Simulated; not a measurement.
# Deformation potentials of SiO2 (Stishovite) by GW, part 2 of 3

Does the cheap functional get the change of gap under strain right for SiO2 (Stishovite)?

A semilocal functional, HSE06 and G0W0, plane waves, PAW. Known limits of the many-body steps: not at the basis limit; coarse k mesh.

So far. Step 4 (Unstrained: HSE06): The gap stands +2.11 eV against PBE. Step 5 (Hydrostatic -2.0 %: PBE): The gap is direct, at Γ.

## (6) Hydrostatic -2.0 %: G0W0

This step: G0W0 on PBE, plane waves, PAW; PAW set soft_1.

Contents of input.yaml:

```yaml
crystal:
  lattice:
    - [4.093754, 0.0, 0.0]
    - [0.0, 4.093754, 0.0]
    - [0.0, 0.0, 2.611896]
  atoms:
    - { symbol: Si, position: [0.0, 0.0, 0.0] }
    - { symbol: Si, position: [0.5, 0.5, 0.5] }
    - { symbol: O, position: [0.303622786, 0.303622786, 0.0] }
    - { symbol: O, position: [0.196377214, 0.803622786, 0.5] }
    - { symbol: O, position: [0.696377214, 0.696377214, 0.0] }
    - { symbol: O, position: [0.803622786, 0.196377214, 0.5] }
kpoints:
  mp_grid: { grid: [4, 4, 6] }
hamiltonian:
  xc: pbe
  pseudopotentials: { kind: paw, paw: { folder: soft_1 } }
scf:
  occupations: { method: fixed }
gw:
  n_empty_bands: 174
  ecut_chi: 140
  qp_bands: [v2, c2]
  qp_kpoints: band_edges
  screening: { model: contour_deformation }
```

On the command line:

```console
> dft run input.yaml --threads 3 --pin off --max-ram 92160MiB --backend cuda --events-out ev --progress --plain --runs-dir out --devices 1 --max-vram 13GiB
```

Numbers of over 12 decimals in the logs are rounded to 6 here.

The log of the run:

```text
GPUs: using 1 of 1 available (devices: 1).
[...]
GPU FFT provider: cuFFT
GPU libraries: cuBLAS 13.8.2, cuFFT 12.4.0, cuSOLVER 12.3.4
Crystal: 6 atoms, lattice volume = 43.772 Å³
Basis set: ecut = 420 eV, 825 PW (Γ)
Bands: 22, of which v1, the nominal top of the filled ones, is band 16 counted from 1 (15 counted from 0)
Symmetry: 16 space group operations
[...]
k-points: 24 of 96
[...]
1    18     20.5880    -9.0034    -4.7928   -15.3739  0.8573    22.1763    22.1657  root
[...]
23    15      9.8748   -27.5887     4.9080   -21.1476  0.8160     8.3279     8.3417  root
    23    16      9.8748   -27.5887     4.9080   -21.1476  0.8160     8.3279     8.3417  root
    23    17     19.4047   -11.8503    -4.6704   -18.2644  0.8550    21.1606    21.1485  root
    23    18     19.4047   -11.8503    -4.6704   -18.2644  0.8550    21.1606    21.1485  root
[key lines of the parts left out:]
SCF converged after 7 iterations
Free energy (F): -3546.617688 eV
Fermi energy:    11.605893 eV
```

Wall time 17 s (1 × NVIDIA H100 80GB HBM3 (shared by 6 runs) with 3 threads of AMD EPYC 7R13 (Zen 3), shared host); peak memory 1.1 GiB.

This step gave:

| Quantity | Value |
| --- | --- |
| bands summed | 190 |
| RPA ε∞ on this mesh (eigenvalues) | 3.166, 3.166, 3.311 |
| plane waves in the screening matrix | 177 |
| G0W0 gap on the mesh | 9.597 eV |
| k of the valence top | 0, 0, 0 |
| k of the conduction bottom | 0, 0, 0 |
| starting gap on the mesh | 6.674 eV |
| least direct G0W0 gap on the computed points | 9.597 eV |

The gap on the mesh goes from 6.67 eV to 9.60 eV, a correction of +2.92 eV, though a band edge has moved to another state.

## (7) Hydrostatic -2.0 %: HSE06

This step: DFT, HSE06, plane waves, PAW; PAW set soft_1.

Changes to input.yaml since step 6:

```diff
@@ -14,4 +14,13 @@
   mp_grid: { grid: [4, 4, 6] }
+  band_path:
+    path:
+      - [0.0, 0.0, 0.0]
+      - [0.0, 0.5, 0.0]
+      - [0.5, 0.5, 0.0]
+      - [0.0, 0.0, 0.5]
+      - [0.0, 0.5, 0.5]
+      - [0.5, 0.5, 0.5]
+    npoints: 1
 hamiltonian:
-  xc: pbe
+  xc: hse06
   pseudopotentials: { kind: paw, paw: { folder: soft_1 } }
@@ -19,7 +28,4 @@
   occupations: { method: fixed }
-gw:
-  n_empty_bands: 174
-  ecut_chi: 140
-  qp_bands: [v2, c2]
-  qp_kpoints: band_edges
-  screening: { model: contour_deformation }
+  n_extra_bands: 6
+output:
+  eigenvalues: true
```

The log of the run:

```text
[...]
GPUs: using 1 of 1 available (devices: 1).
[...]
GPU FFT provider: cuFFT
GPU libraries: cuBLAS 13.8.2, cuFFT 12.4.0, cuSOLVER 12.3.4
Crystal: 6 atoms, lattice volume = 43.772 Å³
Basis set: ecut = 420 eV, 825 PW (Γ)
Bands: 22, of which v1, the nominal top of the filled ones, is band 16 counted from 1 (15 counted from 0)
Symmetry: 16 space group operations
[...]
k-points: 24 of 96
[...]
Fermi energy:    10.217770 eV
[...]
--- Band table (eV; the first three rows and the last of 24) ---
  k-point 0: bands = [... 12 lower, 7.8294, 9.2989, 9.2989, 10.2178, 19.0681, 19.2478, 21.3384, 21.3384, ... 2 higher]
  k-point 1: bands = [... 12 lower, 6.6167, 8.9705, 8.9705, 9.7997, 20.1933, 21.3484, 22.8008, 22.9947, ... 2 higher]
  k-point 2: bands = [... 12 lower, 4.8743, 8.0035, 8.0035, 8.5028, 21.1951, 23.8375, 23.9982, 25.6933, ... 2 higher]
  k-point 23: bands = [... 12 lower, 8.3445, 8.3445, 8.3641, 8.3641, 20.1866, 20.1866, 23.9680, 23.9680, ... 2 higher]
[key lines of the parts left out:]
Free energy (F): -3547.668341 eV
```

Run time: 25 s. Hardware: 1 × NVIDIA H100 80GB HBM3 (shared by 6 runs) with 3 threads; peak memory 1.3 GiB; 27 s of CPU time.

This step gave:

| Item | Value |
| --- | --- |
| gap | 8.850 eV |
| valence top at | Γ |
| conduction bottom at | Γ |
| least direct gap | 8.850 eV |

The gap stands +2.18 eV against PBE.

## (8) Hydrostatic +1.5 %: PBE

This step: DFT, PBE, plane waves, PAW; PAW set soft_1.

The cell differs from the one that the last finished run ended in (a 4.094 → 4.240 Å, b 4.094 → 4.240 Å, c 2.612 → 2.705 Å).

Contents of input.yaml:

```yaml
crystal:
  lattice:
    - [4.2399595, 0.0, 0.0]
    - [0.0, 4.2399595, 0.0]
    - [0.0, 0.0, 2.705178]
  atoms:
    - { symbol: Si, position: [0.0, 0.0, 0.0] }
    - { symbol: Si, position: [0.5, 0.5, 0.5] }
    - { symbol: O, position: [0.3070901299, 0.3070901299, 0.0] }
    - { symbol: O, position: [0.1929098701, 0.8070901299, 0.5] }
    - { symbol: O, position: [0.6929098701, 0.6929098701, 0.0] }
    - { symbol: O, position: [0.8070901299, 0.1929098701, 0.5] }
kpoints:
  mp_grid: { grid: [6, 6, 8] }
  band_path:
    path:
      - [0.0, 0.0, 0.0]
      - [0.0, 0.5, 0.0]
      - [0.5, 0.5, 0.0]
      - [0.0, 0.0, 0.5]
      - [0.0, 0.5, 0.5]
      - [0.5, 0.5, 0.5]
    npoints: 1
hamiltonian:
  xc: pbe
  pseudopotentials: { kind: paw, paw: { folder: soft_1 } }
scf:
  occupations: { method: fermi_dirac, width: 0.02 }
  n_extra_bands: 6
output:
  eigenvalues: true
```

The log of the run:

```text
[...]
GPUs: using 1 of 1 available (devices: 1).
[...]
GPU FFT provider: cuFFT
GPU libraries: cuBLAS 13.8.2, cuFFT 12.4.0, cuSOLVER 12.3.4
Crystal: 6 atoms, lattice volume = 48.632 Å³
Basis set: ecut = 420 eV, 961 PW (Γ)
Bands: 22, of which v1, the nominal top of the filled ones, is band 16 counted from 1 (15 counted from 0)
Symmetry: 16 space group operations
[...]
k-points: 50 of 288
[...]
--- Band table (eV; the first three rows and the last of 50) ---
  k-point 0: bands = [... 12 lower, 7.3330, 9.0054, 9.0054, 9.8467, 14.7521, 16.3805, 18.0439, 18.0439, ... 2 higher]
  k-point 1: bands = [... 12 lower, 6.6082, 8.8645, 8.8645, 9.6738, 15.5082, 17.3993, 18.9001, 18.9001, ... 2 higher]
  k-point 2: bands = [... 12 lower, 5.5002, 8.4157, 8.4157, 9.1231, 16.7447, 19.2387, 19.7947, 20.6957, ... 2 higher]
  k-point 49: bands = [... 12 lower, 8.1397, 8.1397, 8.3967, 8.3967, 16.6205, 16.6205, 20.4981, 20.4981, ... 2 higher]
[key lines of the parts left out:]
SCF converged after 7 iterations
Free energy (F): -3547.040017 eV
Fermi energy:    12.299381 eV
```

Wall time 7.8 s (1 × NVIDIA H100 80GB HBM3 (shared by 6 runs) with 3 threads); peak memory 0.86 GiB.

Numbers from this step:

* gap: 4.905 eV
* valence top at: Γ
* conduction bottom at: Γ
* least direct gap: 4.905 eV

The gap is direct, at Γ.

## (9) Hydrostatic +1.5 %: G0W0

This step: G0W0 on PBE, plane waves, PAW; PAW set soft_1.

input.yaml, the sections that differ from step 8:

```yaml
kpoints:
  mp_grid: { grid: [4, 4, 6] }
scf:
  occupations: { method: fixed }
gw:
  n_empty_bands: 174
  ecut_chi: 140
  qp_bands: [v2, c2]
  qp_kpoints: band_edges
  screening: { model: contour_deformation }
# crystal, hamiltonian: as in step 8
# output: removed
```

The log of the run:

```text
GPUs: using 1 of 1 available (devices: 1).
[...]
GPU FFT provider: cuFFT
GPU libraries: cuBLAS 13.8.2, cuFFT 12.4.0, cuSOLVER 12.3.4
Crystal: 6 atoms, lattice volume = 48.632 Å³
Basis set: ecut = 420 eV, 961 PW (Γ)
Bands: 22, of which v1, the nominal top of the filled ones, is band 16 counted from 1 (15 counted from 0)
Symmetry: 16 space group operations
[...]
k-points: 24 of 96
[...]
1    18     18.0424    -9.6313    -4.7792   -15.9849  0.8425    19.6303    19.6167  root
[...]
23    15      8.3968   -27.3395     5.0138   -20.9446  0.8020     7.0019     7.0158  root
    23    16      8.3968   -27.3395     5.0138   -20.9446  0.8020     7.0019     7.0158  root
    23    17     16.6205   -11.8278    -4.5315   -17.9987  0.8434    18.2730    18.2599  root
    23    18     16.6205   -11.8278    -4.5315   -17.9987  0.8434    18.2730    18.2599  root
[key lines of the parts left out:]
SCF converged after 7 iterations
Free energy (F): -3547.039641 eV
Fermi energy:    9.846845 eV
```

Elapsed: 20 s, on 1 × NVIDIA H100 80GB HBM3 (shared by 6 runs) with 3 threads; peak memory 1.2 GiB.

This step gave:

```yaml
bands_summed: 190
rpa_eps_infinity_on_this_mesh_eigenvalues: 3.292, 3.292, 3.461
plane_waves_in_the_screening_matrix: 181
g0w0_gap_on_the_mesh: 7.612 eV
k_of_the_valence_top: 0, 0, 0
k_of_the_conduction_bottom: 0, 0, 0
starting_gap_on_the_mesh: 4.905 eV
least_direct_g0w0_gap_on_the_computed_points: 7.612 eV
```

The gap on the mesh goes from 4.91 eV to 7.61 eV, a correction of +2.71 eV. Between the two edge states, bare exchange in place of the xc potential would open the gap by 11.77 eV, and correlation takes back 9.06 eV.

## (10) Hydrostatic +1.5 %: HSE06

This step: DFT, HSE06, plane waves, PAW; PAW set soft_1.

Changes to input.yaml since step 9:

```diff
@@ -14,4 +14,13 @@
   mp_grid: { grid: [4, 4, 6] }
+  band_path:
+    path:
+      - [0.0, 0.0, 0.0]
+      - [0.0, 0.5, 0.0]
+      - [0.5, 0.5, 0.0]
+      - [0.0, 0.0, 0.5]
+      - [0.0, 0.5, 0.5]
+      - [0.5, 0.5, 0.5]
+    npoints: 1
 hamiltonian:
-  xc: pbe
+  xc: hse06
   pseudopotentials: { kind: paw, paw: { folder: soft_1 } }
@@ -19,7 +28,8 @@
   occupations: { method: fixed }
-gw:
-  n_empty_bands: 174
-  ecut_chi: 140
-  qp_bands: [v2, c2]
-  qp_kpoints: band_edges
-  screening: { model: contour_deformation }
+  n_extra_bands: 6
+output:
+  eigenvalues: true
+  write_density: true
+  write_potential: true
+  elf: true
+  volumetric_format: npy
```

The log of the run:

```text
[...]
GPUs: using 1 of 1 available (devices: 1).
[...]
GPU FFT provider: cuFFT
GPU libraries: cuBLAS 13.8.2, cuFFT 12.4.0, cuSOLVER 12.3.4
Crystal: 6 atoms, lattice volume = 48.632 Å³
Basis set: ecut = 420 eV, 961 PW (Γ)
Bands: 22, of which v1, the nominal top of the filled ones, is band 16 counted from 1 (15 counted from 0)
Symmetry: 16 space group operations
[...]
k-points: 24 of 96
[...]
Fermi energy:    8.467889 eV
[...]
--- Band table (eV; the first three rows and the last of 24) ---
  k-point 0: bands = [... 12 lower, 6.0627, 7.6875, 7.6875, 8.4679, 15.4319, 17.0081, 18.7455, 18.7455, ... 2 higher]
  k-point 1: bands = [... 12 lower, 4.8908, 7.4067, 7.4067, 8.1335, 16.6916, 18.8166, 20.2714, 20.2714, ... 2 higher]
  k-point 2: bands = [... 12 lower, 3.8160, 6.5528, 6.5528, 7.0739, 18.1300, 20.6444, 21.0673, 22.6656, ... 2 higher]
  k-point 23: bands = [... 12 lower, 6.7209, 6.7209, 6.9117, 6.9117, 17.3596, 17.3596, 21.2838, 21.2838, ... 2 higher]
[key lines of the parts left out:]
Free energy (F): -3547.753808 eV
```

Elapsed: 25 s, on 1 × NVIDIA H100 80GB HBM3 (shared by 6 runs) with 3 threads; peak memory 1.3 GiB.

This step gave:

| Quantity | Value |
| --- | --- |
| gap | 6.964 eV |
| valence top at | Γ |
| conduction bottom at | Γ |
| least direct gap | 6.964 eV |

The gap stands +2.06 eV against PBE.

## (11) Uniaxial along z -2.0 %: PBE

This step: DFT, PBE, plane waves, PAW; PAW set soft_1.

The cell differs from the one that the last finished run ended in (a 4.240 → 4.177 Å, b 4.240 → 4.177 Å, c 2.705 → 2.612 Å).

Contents of input.yaml:

```yaml
crystal:
  lattice:
    - [4.1773, 0.0, 0.0]
    - [0.0, 4.1773, 0.0]
    - [0.0, 0.0, 2.611896]
  atoms:
    - { symbol: Si, position: [0.0, 0.0, 0.0] }
    - { symbol: Si, position: [0.5, 0.5, 0.5] }
    - { symbol: O, position: [0.3052907129, 0.3052907129, 0.0] }
    - { symbol: O, position: [0.1947092871, 0.8052907129, 0.5] }
    - { symbol: O, position: [0.6947092871, 0.6947092871, 0.0] }
    - { symbol: O, position: [0.8052907129, 0.1947092871, 0.5] }
kpoints:
  mp_grid: { grid: [6, 6, 8] }
  band_path:
    path:
      - [0.0, 0.0, 0.0]
      - [0.0, 0.5, 0.0]
      - [0.5, 0.5, 0.0]
      - [0.0, 0.0, 0.5]
      - [0.0, 0.5, 0.5]
      - [0.5, 0.5, 0.5]
    npoints: 1
hamiltonian:
  xc: pbe
  pseudopotentials: { kind: paw, paw: { folder: soft_1 } }
scf:
  occupations: { method: fermi_dirac, width: 0.02 }
  n_extra_bands: 6
output:
  eigenvalues: true
```

The log of the run:

```text
[...]
GPUs: using 1 of 1 available (devices: 1).
[...]
GPU FFT provider: cuFFT
GPU libraries: cuBLAS 13.8.2, cuFFT 12.4.0, cuSOLVER 12.3.4
Crystal: 6 atoms, lattice volume = 45.577 Å³
Basis set: ecut = 420 eV, 881 PW (Γ)
Bands: 22, of which v1, the nominal top of the filled ones, is band 16 counted from 1 (15 counted from 0)
Symmetry: 16 space group operations
[...]
k-points: 50 of 288
[...]
--- Band table (eV; the first three rows and the last of 50) ---
  k-point 0: bands = [... 12 lower, 8.4717, 9.9455, 9.9455, 10.8727, 16.9234, 18.0463, 19.8603, 19.8603, ... 2 higher]
  k-point 1: bands = [... 12 lower, 7.7156, 9.7950, 9.7950, 10.6900, 17.6094, 19.1977, 20.7586, 20.7586, ... 2 higher]
  k-point 2: bands = [... 12 lower, 6.4457, 9.3152, 9.3152, 10.0968, 18.6621, 21.2917, 21.3764, 22.5808, ... 2 higher]
  k-point 49: bands = [... 12 lower, 9.0419, 9.0419, 9.2558, 9.2558, 18.2299, 18.2299, 22.0447, 22.0447, ... 2 higher]
[key lines of the parts left out:]
SCF converged after 7 iterations
Free energy (F): -3546.871449 eV
Fermi energy:    13.898042 eV
```

Wall time 5.2 s (1 × NVIDIA H100 80GB HBM3 (shared by 6 runs) with 3 threads); peak memory 0.86 GiB.

This step gave:

| Quantity | Value |
| --- | --- |
| gap | 6.051 eV |
| valence top at | k = Γ |
| conduction bottom at | Γ |
| least direct gap | 6.051 eV |

The gap is direct, at Γ.

## (12) Uniaxial along z -2.0 %: G0W0

This step: G0W0 on PBE, plane waves, PAW; PAW set soft_1.

input.yaml, the sections that differ from step 11:

```yaml
kpoints:
  mp_grid: { grid: [4, 4, 6] }
scf:
  occupations: { method: fixed }
gw:
  n_empty_bands: 174
  ecut_chi: 140
  qp_bands: [v2, c2]
  qp_kpoints: band_edges
  screening: { model: contour_deformation }
# crystal, hamiltonian: as in step 11
# output: removed
```

The log of the run:

```text
GPUs: using 1 of 1 available (devices: 1).
[...]
GPU FFT provider: cuFFT
GPU libraries: cuBLAS 13.8.2, cuFFT 12.4.0, cuSOLVER 12.3.4
Crystal: 6 atoms, lattice volume = 45.577 Å³
Basis set: ecut = 420 eV, 881 PW (Γ)
Bands: 22, of which v1, the nominal top of the filled ones, is band 16 counted from 1 (15 counted from 0)
Symmetry: 16 space group operations
[...]
k-points: 24 of 96
[...]
1    18     19.9260    -9.3597    -4.8205   -15.8033  0.8516    21.5614    21.5491  root
[...]
23    15      9.2560   -27.4739     4.9332   -21.0563  0.8114     7.7577     7.7716  root
    23    16      9.2560   -27.4739     4.9332   -21.0563  0.8114     7.7577     7.7716  root
    23    17     18.2300   -11.7466    -4.6039   -18.0466  0.8516    19.9382    19.9260  root
    23    18     18.2300   -11.7466    -4.6039   -18.0466  0.8516    19.9382    19.9260  root
[key lines of the parts left out:]
SCF converged after 7 iterations
Free energy (F): -3546.871015 eV
Fermi energy:    10.872815 eV
```

The job ended after 24 s (1 × NVIDIA H100 80GB HBM3 (shared by 6 runs) with 3 threads; peak memory 1.2 GiB).

This step gave:

| Property | Result |
| --- | --- |
| bands summed | 190 |
| RPA ε∞ on this mesh (eigenvalues) | 3.208, 3.208, 3.325 |
| plane waves in the screening matrix | 181 |
| G0W0 gap on the mesh | 8.969 eV |
| k of the valence top | 0, 0, 0 |
| k of the conduction bottom | 0, 0, 0 |
| starting gap on the mesh | 6.051 eV |
| least direct G0W0 gap on the computed points | 8.969 eV |

The gap on the mesh goes from 6.05 eV to 8.97 eV, a correction of +2.92 eV. Between the two edge states, bare exchange in place of the xc potential would open the gap by 12.10 eV, and correlation takes back 9.18 eV.

## (13) Uniaxial along z -2.0 %: HSE06

This step: DFT, HSE06, plane waves, PAW; PAW set soft_1.

Changes to input.yaml since step 12:

```diff
@@ -14,4 +14,13 @@
   mp_grid: { grid: [4, 4, 6] }
+  band_path:
+    path:
+      - [0.0, 0.0, 0.0]
+      - [0.0, 0.5, 0.0]
+      - [0.5, 0.5, 0.0]
+      - [0.0, 0.0, 0.5]
+      - [0.0, 0.5, 0.5]
+      - [0.5, 0.5, 0.5]
+    npoints: 1
 hamiltonian:
-  xc: pbe
+  xc: hse06
   pseudopotentials: { kind: paw, paw: { folder: soft_1 } }
@@ -19,7 +28,8 @@
   occupations: { method: fixed }
-gw:
-  n_empty_bands: 174
-  ecut_chi: 140
-  qp_bands: [v2, c2]
-  qp_kpoints: band_edges
-  screening: { model: contour_deformation }
+  n_extra_bands: 6
+output:
+  eigenvalues: true
+  write_density: true
+  write_potential: true
+  elf: true
+  volumetric_format: npy
```

The log of the run:

```text
[...]
GPUs: using 1 of 1 available (devices: 1).
[...]
GPU FFT provider: cuFFT
GPU libraries: cuBLAS 13.8.2, cuFFT 12.4.0, cuSOLVER 12.3.4
Crystal: 6 atoms, lattice volume = 45.577 Å³
Basis set: ecut = 420 eV, 881 PW (Γ)
Bands: 22, of which v1, the nominal top of the filled ones, is band 16 counted from 1 (15 counted from 0)
Symmetry: 16 space group operations
[...]
k-points: 24 of 96
[...]
Fermi energy:    9.488402 eV
[...]
--- Band table (eV; the first three rows and the last of 24) ---
  k-point 0: bands = [... 12 lower, 7.1710, 8.6085, 8.6085, 9.4884, 17.6740, 18.6808, 20.5921, 20.5921, ... 2 higher]
  k-point 1: bands = [... 12 lower, 5.9169, 8.3102, 8.3102, 9.1334, 18.8096, 20.7112, 22.0270, 22.1808, ... 2 higher]
  k-point 2: bands = [... 12 lower, 4.3740, 7.3991, 7.3991, 7.9800, 19.9437, 22.7422, 22.7473, 24.5146, ... 2 higher]
  k-point 23: bands = [... 12 lower, 7.6011, 7.6011, 7.7557, 7.7557, 18.9883, 18.9883, 22.8222, 22.8222, ... 2 higher]
[key lines of the parts left out:]
Free energy (F): -3547.802861 eV
```

Wall time 28 s (1 × NVIDIA H100 80GB HBM3 (shared by 6 runs) with 3 threads); peak memory 1.3 GiB.

Numbers from this step:

* gap: 8.186 eV
* valence top at: Γ
* conduction bottom at: Γ
* least direct gap: 8.186 eV

The gap stands +2.13 eV against PBE.

(Continued in part 3 of 3.)

[Paths, hosts, dates, memory and timing lines, banners, echoed tables and standing remarks are left out of the program output.]

[Logs are printed without paths, hosts, clocks, repeated set-up lines and the standing remarks that a program may print on its own settings, such as how far it seeks lower states.]

[Runs of the session that timed out or met a known fault of the program may be left out.]

[Cells called generated may have been cut or substituted from an entry of the Crystallography Open Database or the Materials Project.]

[Hosts, paths, dates, database ids (printed as entryN), source tags and the programs' standing remarks are cut or masked in the printed files.]
